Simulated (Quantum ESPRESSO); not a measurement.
# puckered GeSe, 1 layer, stepped through biaxial strain, part 2 of 7

Wanted: a table for puckered GeSe, 1 layer against biaxial strain, and what can be fitted to it.

Quantum ESPRESSO 7.5; plane-wave DFT, PBE, GBRV ultrasoft pseudopotentials.

So far. Step 2 (Variable-cell relaxation of the reference):  The last row is no step: it is a fresh SCF in the final cell with a new plane-wave basis, -0 meV from the row before.

### Step 3. Relaxing the ions, -4 %

Contents of m0.relax.in:

```
&control
  prefix = 'm0.relax'
  outdir = './out'
  pseudo_dir = './pseudo'
  nstep = 40
  forc_conv_thr = 0.0003
  calculation = 'relax'
  tstress = .true.
/
&system
  ibrav = 0
  nat = 4
  ntyp = 2
  ecutwfc = 50
  ecutrho = 250
  occupations = 'smearing'
  smearing = 'fd'
  degauss = 0.002
/
&electrons
  conv_thr = 1e-09
  mixing_beta = 0.4
  electron_maxstep = 120
  mixing_mode = 'plain'
/
&ions
/
ATOMIC_SPECIES
  Ge  72.6300  ge_pbe_v1.4.uspp.F.UPF
  Se  78.9710  se_pbe_v1.uspp.F.UPF
CELL_PARAMETERS angstrom
  4.11531745056000 0.00000000000000 0.00000000000000
  0.00000000000000 3.81248989920000 0.00000000000000
  0.00000000000000 0.00000000000000 17.59600000000000
ATOMIC_POSITIONS crystal
  Ge  0.043850895600 0.000000000000 0.431073223400
  Se  0.456149104400 0.500000000000 0.426184192800
  Se  0.956149104400 0.000000000000 0.573815807200
  Ge  0.543850895600 0.500000000000 0.568926776600
K_POINTS automatic
  8 8 1 0 0 0
```

Started as:

```console
$ OMP_NUM_THREADS=1 mpirun -n 4 pw.x -nk 4 -in m0.relax.in > m0.relax.out
```

What it wrote:

```text
[banner, memory and clock lines left out]
Program PWSCF v.7.5 starts
[citation notice left out]

[...]
Message from routine setup:
[...]
bravais-lattice index     =            0
     lattice parameter (alat)  =       7.7768  a.u.
     unit-cell volume          =    1863.0418 (a.u.)^3
     number of atoms/cell      =            4
     number of atomic types    =            2
     number of electrons       =        40.00
     number of Kohn-Sham states=           24
     kinetic-energy cutoff     =      50.0000  Ry
     charge density cutoff     =     250.0000  Ry
     scf convergence threshold =      1.0E-09
     mixing beta               =       0.4000
     number of iterations used =            8  plain     mixing
     energy convergence thresh.=      1.0E-04
     force convergence thresh. =      3.0E-04
     Exchange-correlation= SLA  PW   PBE  PBE
                           (   1   4   3   4   0   0   0)
     nstep                     =           40

[...]
PseudoPot. # 1 for Ge read from file:
     ./pseudo/ge_pbe_v1.4.uspp.F.UPF
     Pseudo is Ultrasoft + core correction, Zval = 14.0
     Generated by new atomic code, or converted to UPF format
     Using radial grid of  873 points,  6 beta functions with:
                l(1) =   0
                l(2) =   0
                l(3) =   1
                l(4) =   1
                l(5) =   2
                l(6) =   2
     Q(r) pseudized with  8 coefficients,  rinner =    1.400   1.400   1.400
                                                       1.400   1.400

     PseudoPot. # 2 for Se read from file:
     ./pseudo/se_pbe_v1.uspp.F.UPF
     Pseudo is Ultrasoft + core correction, Zval =  6.0
     Generated by new atomic code, or converted to UPF format
     Using radial grid of  877 points,  6 beta functions with:
                l(1) =   0
                l(2) =   0
                l(3) =   1
                l(4) =   1
                l(5) =   2
                l(6) =   2
     Q(r) pseudized with  8 coefficients,  rinner =    1.300   1.300   1.300
                                                       1.300   1.300

     atomic species   valence    mass     pseudopotential
     Ge               14.00    72.63000     Ge( 1.00)
     Se                6.00    78.97100     Se( 1.00)

      4 Sym. Ops. (no inversion) found ( 2 have fractional translation)

[...]
number of k points=    25  Fermi-Dirac smearing, width (Ry)=  0.0020
[...]
Dense  grid:   124357 G-vectors     FFT dimensions: (  40,  40, 180)

     Smooth grid:    88995 G-vectors     FFT dimensions: (  36,  36, 150)

     Initial potential from superposition of free atoms

     starting charge      39.9981, renormalised to      40.0000

     negative rho (up, down):  2.058E-04 0.000E+00
     Starting wfcs are   26 randomized atomic wfcs

     per-process dynamical memory:   110.4 Mb

     Self-consistent Calculation

     iteration #  1     ecut=    50.00 Ry     beta= 0.40
     Davidson diagonalization with overlap
     ethr =  1.00E-02,  avg # of iterations =  2.4

     Threshold (ethr) on eigenvalues was too large:
     Diagonalizing with lowered threshold

     Davidson diagonalization with overlap
     ethr =  1.59E-04,  avg # of iterations =  3.0

     negative rho (up, down):  2.173E-04 0.000E+00

     total energy              =    -514.54563112 Ry
     estimated scf accuracy    <       0.06297090 Ry

     iteration #  2     ecut=    50.00 Ry     beta= 0.40
[...]
negative rho (up, down):  2.627E-04 0.000E+00

[...]
total energy              =    -514.55353187 Ry
     estimated scf accuracy    <       0.00843913 Ry

     iteration #  3     ecut=    50.00 Ry     beta= 0.40
[...]
negative rho (up, down):  3.181E-04 0.000E+00

[...]
total energy              =    -514.55366022 Ry
     estimated scf accuracy    <       0.00212642 Ry

     iteration #  4     ecut=    50.00 Ry     beta= 0.40
[...]
negative rho (up, down):  3.363E-04 0.000E+00

[...]
total energy              =    -514.55382277 Ry
     estimated scf accuracy    <       0.00005746 Ry

     iteration #  5     ecut=    50.00 Ry     beta= 0.40
[...]
negative rho (up, down):  3.468E-04 0.000E+00

[...]
total energy              =    -514.55387480 Ry
     estimated scf accuracy    <       0.00001063 Ry

     iteration #  6     ecut=    50.00 Ry     beta= 0.40
[...]
negative rho (up, down):  3.544E-04 0.000E+00

[...]
total energy              =    -514.55387677 Ry
     estimated scf accuracy    <       0.00000063 Ry

     iteration #  7     ecut=    50.00 Ry     beta= 0.40
[...]
negative rho (up, down):  3.589E-04 0.000E+00

[...]
total energy              =    -514.55387706 Ry
     estimated scf accuracy    <       0.00000014 Ry

     iteration #  8     ecut=    50.00 Ry     beta= 0.40
[...]
negative rho (up, down):  3.618E-04 0.000E+00

[...]
total energy              =    -514.55387710 Ry
     estimated scf accuracy    <       0.00000002 Ry

     iteration #  9     ecut=    50.00 Ry     beta= 0.40
[...]
negative rho (up, down):  3.637E-04 0.000E+00

[...]
total energy              =    -514.55387712 Ry
     estimated scf accuracy    <          2.0E-09 Ry

     iteration # 10     ecut=    50.00 Ry     beta= 0.40
[...]
negative rho (up, down):  3.666E-04 0.000E+00

[...]
End of self-consistent calculation

          k = 0.0000 0.0000 0.0000 ( 11103 PWs)   bands (ev):

   -25.0050 -24.9918 -24.9913 -24.9896 -24.9774 -24.9697 -24.9625 -24.9585
   -24.9576 -24.9508 -15.1257 -13.6529  -7.6597  -6.2976  -4.6115  -4.2150
    -3.9300  -2.5984  -2.5548  -1.2823   1.0195   2.2061   3.2166   3.2941

          k = 0.0000 0.1349 0.0000 ( 11108 PWs)   bands (ev):

   -25.0037 -24.9922 -24.9911 -24.9902 -24.9770 -24.9699 -24.9629 -24.9593
   -24.9568 -24.9505 -15.0113 -13.5906  -7.9855  -6.5745  -4.7249  -4.1764
    -3.7711  -2.7435  -2.0543  -1.2960   0.9929   2.7854   3.0562   3.4178

[...]
the Fermi energy is     0.3583 ev

!    total energy              =    -514.55387711 Ry
     estimated scf accuracy    <          9.3E-11 Ry
     smearing contrib. (-TS)   =      -0.00000000 Ry
     internal energy E=F+TS    =    -514.55387711 Ry

     The total energy is F=E-TS. E is the sum of the following terms:
     one-electron contribution =   -1357.59188918 Ry
     hartree contribution      =     699.05972992 Ry
     xc contribution           =    -175.93109974 Ry
     ewald contribution        =     319.90938189 Ry

     convergence has been achieved in  10 iterations

     negative rho (up, down):  3.666E-04 0.000E+00

     Forces acting on atoms (cartesian axes, Ry/au):

     atom    1 type  1   force =    -0.01492382   -0.00000000   -0.00589666
     atom    2 type  2   force =     0.01492382    0.00000000   -0.00836059
     atom    3 type  2   force =     0.01492382    0.00000000    0.00836059
     atom    4 type  1   force =    -0.01492382    0.00000000    0.00589666

     Total force =     0.033170     Total SCF correction =     0.000038

     Computing stress (Cartesian axis) and pressure

     negative rho (up, down):  3.666E-04 0.000E+00
          total   stress  (Ry/bohr**3)                   (kbar)     P=       16.75
   0.00014576   0.00000000   0.00000000           21.44        0.00        0.00
   0.00000000   0.00016053   0.00000000            0.00       23.61        0.00
   0.00000000   0.00000000   0.00003539            0.00        0.00        5.21

     BFGS Geometry Optimization
     Energy error            =      1.1E-03 Ry
     Gradient error          =      1.5E-02 Ry/Bohr

     number of scf cycles    =   1
     number of bfgs steps    =   0

     energy             new  =    -514.5538771105 Ry

     new trust radius        =       0.0171061345 bohr
     new conv_thr            =       0.0000000010 Ry

ATOMIC_POSITIONS (crystal)
Ge               0.0419318832       -0.0000000000        0.4308958890
Se               0.4580681168        0.5000000000        0.4259327588
Se               0.9580681168        0.0000000000        0.5740672412
Ge               0.5419318832        0.5000000000        0.5691041110

[...]
NEW-OLD atomic charge density approx. for the potential

     negative rho (up, down):  3.649E-04 0.000E+00

     per-process dynamical memory:   115.7 Mb

[...]
!    total energy              =    -514.55486974 Ry
[...]
Total force =     0.026785     Total SCF correction =     0.000117
[...]
number of bfgs steps    =   1
[...]
energy             new  =    -514.5548697380 Ry
[...]
WARNING: bfgs curvature condition failed, Theta= 0.991
     new trust radius        =       0.0188167480 bohr
[...]
!    total energy              =    -514.55571406 Ry
[...]
Total force =     0.020158     Total SCF correction =     0.000015
[...]
number of bfgs steps    =   2
[...]
energy             new  =    -514.5557140613 Ry
[...]
new trust radius        =       0.0282251220 bohr
[...]
!    total energy              =    -514.55655153 Ry
[...]
Total force =     0.011592     Total SCF correction =     0.000013
[...]
number of bfgs steps    =   3
[...]
energy             new  =    -514.5565515299 Ry
[...]
new trust radius        =       0.0374477401 bohr
[...]
!    total energy              =    -514.55700634 Ry
[...]
Total force =     0.005218     Total SCF correction =     0.000030
[...]
number of bfgs steps    =   4
[...]
energy             new  =    -514.5570063351 Ry
[...]
new trust radius        =       0.0083161721 bohr
[...]
!    total energy              =    -514.55704842 Ry
[...]
Total force =     0.005122     Total SCF correction =     0.000036
[...]
number of bfgs steps    =   5
[...]
energy             new  =    -514.5570484165 Ry
[...]
new trust radius        =       0.0091477893 bohr
[...]
!    total energy              =    -514.55709708 Ry
[...]
Total force =     0.004928     Total SCF correction =     0.000023
[...]
number of bfgs steps    =   6
[...]
energy             new  =    -514.5570970845 Ry
[...]
new trust radius        =       0.0137216840 bohr
[...]
!    total energy              =    -514.55716054 Ry
[...]
Total force =     0.004406     Total SCF correction =     0.000003
[...]
number of bfgs steps    =   7
[...]
energy             new  =    -514.5571605366 Ry
[...]
new trust radius        =       0.0205825260 bohr
[...]
Self-consistent Calculation

     iteration #  1     ecut=    50.00 Ry     beta= 0.40
     Davidson diagonalization with overlap
     ethr =  1.00E-06,  avg # of iterations =  4.2

     Threshold (ethr) on eigenvalues was too large:
     Diagonalizing with lowered threshold

     Davidson diagonalization with overlap
     ethr =  1.66E-08,  avg # of iterations =  5.2

     negative rho (up, down):  3.683E-04 0.000E+00

     total energy              =    -514.55722795 Ry
     estimated scf accuracy    <       0.00000712 Ry

[...]
iteration #  8     ecut=    50.00 Ry     beta= 0.40
[...]
negative rho (up, down):  3.670E-04 0.000E+00

[...]
End of self-consistent calculation

          k = 0.0000 0.0000 0.0000 ( 11103 PWs)   bands (ev):

   -25.0454 -25.0338 -25.0333 -25.0315 -25.0269 -25.0196 -25.0146 -25.0124
   -25.0106 -25.0050 -14.9060 -13.4933  -7.5398  -6.4316  -4.4214  -4.2838
    -3.6493  -2.7685  -2.2976  -1.4321   1.0832   2.7131   3.2580   3.7691

          k = 0.0000 0.1349 0.0000 ( 11108 PWs)   bands (ev):

   -25.0441 -25.0340 -25.0330 -25.0321 -25.0264 -25.0197 -25.0150 -25.0116
   -25.0113 -25.0048 -14.7947 -13.4341  -7.8482  -6.6728  -4.5291  -4.1684
    -3.5520  -2.7385  -1.9660  -1.4460   1.0544   3.1916   3.2265   3.4132

[...]
the Fermi energy is     0.2828 ev

!    total energy              =    -514.55722877 Ry
     estimated scf accuracy    <          7.7E-13 Ry
     smearing contrib. (-TS)   =      -0.00000001 Ry
     internal energy E=F+TS    =    -514.55722875 Ry

     The total energy is F=E-TS. E is the sum of the following terms:
     one-electron contribution =   -1352.63351201 Ry
     hartree contribution      =     696.57963120 Ry
     xc contribution           =    -175.87322705 Ry
     ewald contribution        =     317.36987911 Ry

     convergence has been achieved in   8 iterations

     negative rho (up, down):  3.670E-04 0.000E+00

     Forces acting on atoms (cartesian axes, Ry/au):

     atom    1 type  1   force =     0.00126312   -0.00000000    0.00139542
     atom    2 type  2   force =    -0.00126312    0.00000000   -0.00116095
     atom    3 type  2   force =    -0.00126312    0.00000000    0.00116095
     atom    4 type  1   force =     0.00126312    0.00000000   -0.00139542

     Total force =     0.003602     Total SCF correction =     0.000003

     Computing stress (Cartesian axis) and pressure

     negative rho (up, down):  3.670E-04 0.000E+00
          total   stress  (Ry/bohr**3)                   (kbar)     P=       10.36
   0.00008067   0.00000000   0.00000000           11.87        0.00        0.00
   0.00000000   0.00013189   0.00000000            0.00
```

Wall time 9.7 min (4 MPI ranks of Arm Neoverse V1, shared host); peak memory 0.92 GiB.

The steps of the relaxation:

```csv
step,energy less that of the first step (eV),largest force (eV/Å)
1,0.0000,0.4398
2,-0.0135,0.3591
3,-0.0250,0.2747
4,-0.0364,0.1615
5,-0.0426,0.0883
6,-0.0431,0.0915
7,-0.0438,0.0878
8,-0.0447,0.0744
9,-0.0456,0.0484
10,-0.0461,0.0513
11,-0.0464,0.0495
12,-0.0467,0.0398
13,-0.0468,0.0274
14,-0.0469,0.0105
15,-0.0470,0.0023
```

The atoms that moved most (Å):

| atom | dx | dy | dz | length |
| --- | --- | --- | --- | --- |
| Se3 | 0.055 | 0.000 | 0.056 | 0.079 |
| Se2 | 0.055 | 0.000 | -0.056 | 0.079 |
| Ge4 | -0.055 | 0.000 | -0.024 | 0.060 |
| Ge1 | -0.055 | 0.000 | 0.024 | 0.060 |

Final coordinates:

```xyz
4
Lattice="4.1153 0.0000 0.0000 0.0000 3.8125 0.0000 0.0000 0.0000 17.5960" Properties=species:S:1:pos:R:3
Ge    0.1254    0.0000    7.6093
Se    1.9323    1.9062    7.4428
Se    3.9899    0.0000   10.1532
Ge    2.1830    1.9062    9.9867
```

The relaxation lowers the energy by 12 meV an atom.

This step gave:

| Item | Value |
| --- | --- |
| free energy | -7000.9091 eV |
| Fermi energy | 0.3008 eV |

[end of part 2 of 7]

[Logs are printed without paths, hosts, clocks, repeated set-up lines and the standing remarks that a program may print on its own settings, such as how far it seeks lower states.]

[Hosts, paths, dates, database ids (printed as entryN), source tags and the programs' standing remarks are cut or masked in the printed files.]

[Maps of the electrostatic potential energy from the unnamed code leave out the sawtooth potential of an applied field or a dipole correction, so their vacuum need not be flat; planar profiles and work functions include it.]
